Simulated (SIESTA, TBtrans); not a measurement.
# Transport through 5 atomic layers of GaAs(001), As-terminated, between Pt(100) leads (relaxed at zero bias, lead layers held), part 2 of 2

Aim: how much does the transmission of 5 atomic layers of GaAs(001), As-terminated, between Pt(100) leads (relaxed at zero bias, lead layers held) hang on the level of theory, and what does each level cost? The current runs along the third cell vector; the first and last atoms are layers of the leads.

SIESTA 5.4.2 and TBtrans 5.4.2; PBE, numerical atomic orbitals (DZP), PseudoDojo norm-conserving files converted to PSML; other levels are named step by step (the session's first sound run).

So far, conductance (G₀): step 5 (T(E) at 0 V, case PBE, DZP, periodic) 0.519. Also open channels of the lead: step 5 4.12.

**6. The junction at zero bias, case basis SZP**

This step: PBE, numerical atomic orbitals (SZP), PseudoDojo norm-conserving files converted to PSML; periodic run of the junction (SIESTA 5.4.2).

Changed here: basis SZP. A smaller basis is cheaper as a rule and a larger one more complete; the conductance shows what that is worth. The electrode was run again at this level first.

The input, DEV.fdf:

```
SystemLabel DEV
NumberOfAtoms 31
NumberOfSpecies 3
%block ChemicalSpeciesLabel
  1 78 Pt
  2 33 As
  3 31 Ga
%endblock ChemicalSpeciesLabel
LatticeConstant 1.0 Ang
%block LatticeVectors
  3.970000 0.000000 0.000000
  0.000000 3.970000 0.000000
  0.000000 0.000000 33.142624
%endblock LatticeVectors
AtomicCoordinatesFormat Ang
%block AtomicCoordinatesAndAtomicSpecies
  0.000000 0.000000 0.992500 1
  1.985000 1.985000 0.992500 1
  1.985000 0.000000 2.977500 1
  0.000000 1.985000 2.977500 1
  0.000000 0.000000 4.962500 1
  1.985000 1.985000 4.962500 1
  1.985000 0.000000 6.947500 1
  0.000000 1.985000 6.947500 1
  0.000000 0.000000 8.944893 1
  1.985000 1.985000 8.892939 1
  1.985000 0.000000 10.853846 1
  0.000000 1.985000 10.994607 1
  -0.000000 -0.000000 12.539251 2
  1.985000 0.000000 14.131068 3
  1.985000 1.985000 15.580886 2
  -0.000000 1.985000 17.028188 3
  -0.000000 -0.000000 18.616760 2
  1.985000 0.000000 20.165675 1
  0.000000 1.985000 20.306018 1
  0.000000 0.000000 22.218155 1
  1.985000 1.985000 22.269993 1
  1.985000 -0.000000 24.230332 1
  0.000000 1.985000 24.211135 1
  0.000000 0.000000 26.195124 1
  1.985000 1.985000 26.195124 1
  1.985000 0.000000 28.180124 1
  0.000000 1.985000 28.180124 1
  0.000000 0.000000 30.165124 1
  1.985000 1.985000 30.165124 1
  1.985000 0.000000 32.150124 1
  0.000000 1.985000 32.150124 1
%endblock AtomicCoordinatesAndAtomicSpecies
XC.Functional GGA
XC.Authors PBE
PAO.BasisSize SZP
PAO.EnergyShift 0.01 Ry
PAO.SplitNorm 0.15
Mesh.Cutoff 300 Ry
ElectronicTemperature 300 K
Spin non-polarized
MaxSCFIterations 200
SCF.MustConverge true
SCF.DM.Tolerance 0.0001
SCF.H.Tolerance 0.001 eV
SCF.Mixer.Method Pulay
SCF.Mixer.Weight 0.05
SCF.Mixer.History 10
WriteMullikenPop 1
%block kgrid.MonkhorstPack
  8 0 0 0.0
  0 8 0 0.0
  0 0 2 0.0
%endblock kgrid.MonkhorstPack
%block TS.Elecs
  Left
  Right
%endblock TS.Elecs
%block TS.Elec.Left
  HS ELEC.TSHS
  DM-init bulk
  chemical-potential Left
  semi-inf-direction -A3
  electrode-position 1
  bulk true
  Eta 0.0001 eV
  Out-of-core true
  tbt.Out-of-core false
%endblock TS.Elec.Left
%block TS.Elec.Right
  HS ELEC.TSHS
  DM-init bulk
  chemical-potential Right
  semi-inf-direction +A3
  electrode-position end -1
  bulk true
  Eta 0.0001 eV
  Out-of-core true
  tbt.Out-of-core false
%endblock TS.Elec.Right
%block TS.ChemPots
  Left
  Right
%endblock TS.ChemPots
%block TS.ChemPot.Left
  mu V/2
  contour.eq
    begin
      C-Left
      T-Left
    end
%endblock TS.ChemPot.Left
%block TS.Contour.C-Left
  part circle
  from -120.0 eV + V/2 to -10 kT + V/2
  points 40
  method g-legendre
%endblock TS.Contour.C-Left
%block TS.Contour.T-Left
  part tail
  from prev to inf
  points 10
  method g-fermi
%endblock TS.Contour.T-Left
%block TS.ChemPot.Right
  mu -V/2
  contour.eq
    begin
      C-Right
      T-Right
    end
%endblock TS.ChemPot.Right
%block TS.Contour.C-Right
  part circle
  from -120.0 eV - V/2 to -10 kT - V/2
  points 40
  method g-legendre
%endblock TS.Contour.C-Right
%block TS.Contour.T-Right
  part tail
  from prev to inf
  points 10
  method g-fermi
%endblock TS.Contour.T-Right
TS.Elecs.Neglect.Principal true
TS.Contours.Eq.Pole 2.5 eV
%block TS.Contours.nEq
  neq
%endblock TS.Contours.nEq
%block TS.Contour.nEq.neq
  part line
  from -|V|/2 - 5 kT to |V|/2 + 5 kT
  delta 0.02 eV
  method mid-rule
%endblock TS.Contour.nEq.neq
Diag.ParallelOverK true
SaveElectrostaticPotential true
DM.UseSaveDM true
SolutionMethod diagon
TS.HS.Save true
```

The run is started by

```bash
OMP_NUM_THREADS=1 mpirun -n 4 siesta DEV.fdf > szp.scf0.out
```

Run time: 4.5 min. Hardware: 4 MPI ranks of Arm Neoverse V1, shared host; peak memory 1.2 GiB.

This step gave:

```
free energy  : -105174.6396 eV
Fermi energy : -2.466 eV
orbitals     : 408
lead step    : -0.002342 eV
```

Counted from each run's Fermi level, the end layer's on-site energies lie 0.0023 eV from those of the bulk electrode, a small step on average. The largest force on an atom between the electrode layers is 0.36 eV/Å.

**7. T(E) at 0 V, case basis SZP**

This step: PBE, numerical atomic orbitals (SZP), PseudoDojo norm-conserving files converted to PSML; Hamiltonian of the periodic cell between leads' self-energies (TBtrans 5.4.2).

The input, TBT.fdf:

```
TS.Voltage 0 eV
TBT.HS DEV.TSHS
%block TBT.k
  14 0 0 0.0
  0 14 0 0.0
  0 0 1 0.0
%endblock TBT.k
%block TBT.Contour.line
  from -1.02 eV to 1.02 eV
  delta 0.04 eV
  method mid-rule
%endblock TBT.Contour.line
TBT.T.Bulk true
TBT.DOS.Gf true
TBT.T.Eig 0
TBT.Elecs.Eta 0.0001 eV
%include DEV.fdf
```

The run is started by

```bash
OMP_NUM_THREADS=1 mpirun -n 4 tbtrans TBT.fdf > szp.tbt0.out
```

The job ended after 2.8 min (4 MPI ranks; peak memory 0.22 GiB).

This step gave:

```yaml
transmission_at_the_fermi_level: 0.5227
open_channels_of_the_lead: 4.175
conductance: 0.5159 G₀
conductance_per_area: 2.54e14 S/m²
```

One spin. Transmission against energy, zero at the Fermi level:

energy (eV), transmission and a bar from the least value:
```
   -1.000      0.377 
   -0.920      0.399 ###
   -0.880      0.406 ####
   -0.800      0.458 ############
   -0.720      0.481 ###############
   -0.640      0.489 #################
   -0.600      0.525 ######################
   -0.520      0.534 #######################
   -0.440      0.483 ################
   -0.360      0.550 ##########################
   -0.320      0.554 ##########################
   -0.280      0.580 ##############################
   -0.240      0.542 ########################
   -0.160      0.546 #########################
   -0.120      0.534 #######################
   -0.040      0.491 #################
    0.000      0.523 ######################
    0.040      0.529 ######################
    0.120      0.502 ##################
    0.160      0.500 ##################
    0.240      0.452 ###########
    0.320      0.522 #####################
    0.360      0.451 ###########
    0.440      0.420 ######
    0.520      0.441 #########
    0.600      0.429 ########
    0.640      0.452 ###########
    0.720      0.471 ##############
    0.800      0.501 ##################
    0.880      0.480 ###############
    0.920      0.480 ###############
    1.000      0.514 ####################
```

The conductance is 0.516 G0, 0.64 % under that of the case PBE, DZP, periodic. Per area that is a resistance of 0.00394 Ω µm², or 3.45 fΩ m² once the contact resistance of the lead's 4.110 channels (thermal mean) is taken off.

**8. The ladder of levels**

This step: transmission of one junction over levels of basis, functional and code, with cost (SIESTA post-processed).

The levels are set side by side. They share one geometry, unless a row names other leads, so they differ by the settings that each row names.

Times from shared hosts. Ladder, by row:

| level | program | T at E_F, sum over listed spins | conductance (G0) | r.m.s. of T(E) from the first row | core-minutes, all zero-bias steps |
| --- | --- | --- | --- | --- | --- |
| PBE, DZP, periodic | TBtrans | 0.5253 | 0.5192 | 0 | 78.99 |
| basis SZP | TBtrans | 0.5227 | 0.5159 | 0.01154 | 29.86 |

1e-10 stands for smaller values and for energies where a level's lead has no channel. Transmission against energy, zero at the Fermi level:

| energy (eV) | PBE, DZP, periodic | basis SZP |
| --- | --- | --- |
| -1.000 | 0.365 | 0.377 |
| -0.960 | 0.393 | 0.385 |
| -0.880 | 0.391 | 0.406 |
| -0.840 | 0.406 | 0.410 |
| -0.800 | 0.472 | 0.458 |
| -0.720 | 0.479 | 0.481 |
| -0.680 | 0.466 | 0.479 |
| -0.640 | 0.486 | 0.489 |
| -0.560 | 0.511 | 0.510 |
| -0.520 | 0.521 | 0.534 |
| -0.440 | 0.489 | 0.483 |
| -0.400 | 0.509 | 0.503 |
| -0.360 | 0.554 | 0.550 |
| -0.280 | 0.580 | 0.580 |
| -0.240 | 0.547 | 0.542 |
| -0.200 | 0.547 | 0.545 |
| -0.120 | 0.539 | 0.534 |
| -0.080 | 0.523 | 0.519 |
| -0.040 | 0.492 | 0.491 |
| 0.000 | 0.525 | 0.523 |
| 0.040 | 0.533 | 0.529 |
| 0.080 | 0.526 | 0.514 |
| 0.120 | 0.506 | 0.502 |
| 0.200 | 0.513 | 0.509 |
| 0.240 | 0.471 | 0.452 |
| 0.280 | 0.489 | 0.477 |
| 0.320 | 0.538 | 0.522 |
| 0.360 | 0.449 | 0.451 |
| 0.400 | 0.452 | 0.438 |
| 0.440 | 0.430 | 0.420 |
| 0.520 | 0.452 | 0.441 |
| 0.560 | 0.448 | 0.452 |
| 0.640 | 0.471 | 0.452 |
| 0.680 | 0.485 | 0.472 |
| 0.720 | 0.489 | 0.471 |
| 0.800 | 0.509 | 0.501 |
| 0.840 | 0.502 | 0.484 |
| 0.880 | 0.499 | 0.480 |
| 0.960 | 0.504 | 0.486 |
| 1.000 | 0.538 | 0.514 |

**9. What came out**

```
conductance, PBE, DZP, periodic                                                      : 0.519 G₀
conductance, basis SZP                                                               : 0.516 G₀
largest force component left on a free atom in the relaxation shown, at its settings : 0.0935 eV/Å
```

What this shows: The conductance is 0.519 G0 by PBE, DZP, periodic and spans 0.516 (basis SZP) to 0.519 G0 (PBE, DZP, periodic) over the 2 levels of the ladder counted here; side tests aren't counted. So the choice hardly matters here. In the case PBE, DZP, periodic the junction passes 13 % of what the lead's channels allow. Among rungs that give a conductance the cost spans 30 to 79 core-minutes on shared hosts, where costs within about 30 % count as alike and the number of cycles enters too; among the ladder's rungs the cheapest within 10 % of the conductance by PBE, DZP, periodic is basis SZP, a match at the Fermi level that need not hold over the whole curve. The transverse mesh and the energy step were not refined, so the conductance is not shown to be converged. The barrier is strained to the lead's lattice, with one termination and registry; semilocal functionals give it too small a gap. Spin-orbit coupling is left out. Of the session's 8 records, 1 is not shown: repeated electrode runs and relaxations, cycles of the same form as earlier ones, some side tests of settings, or summaries that rest on unsound runs.

[Logs are printed without paths, hosts, clocks, repeated set-up lines and the standing remarks that a program may print on its own settings, such as how far it seeks lower states.]

[Hosts, paths, dates, database ids (printed as entryN), source tags and the programs' standing remarks are cut or masked in the printed files.]
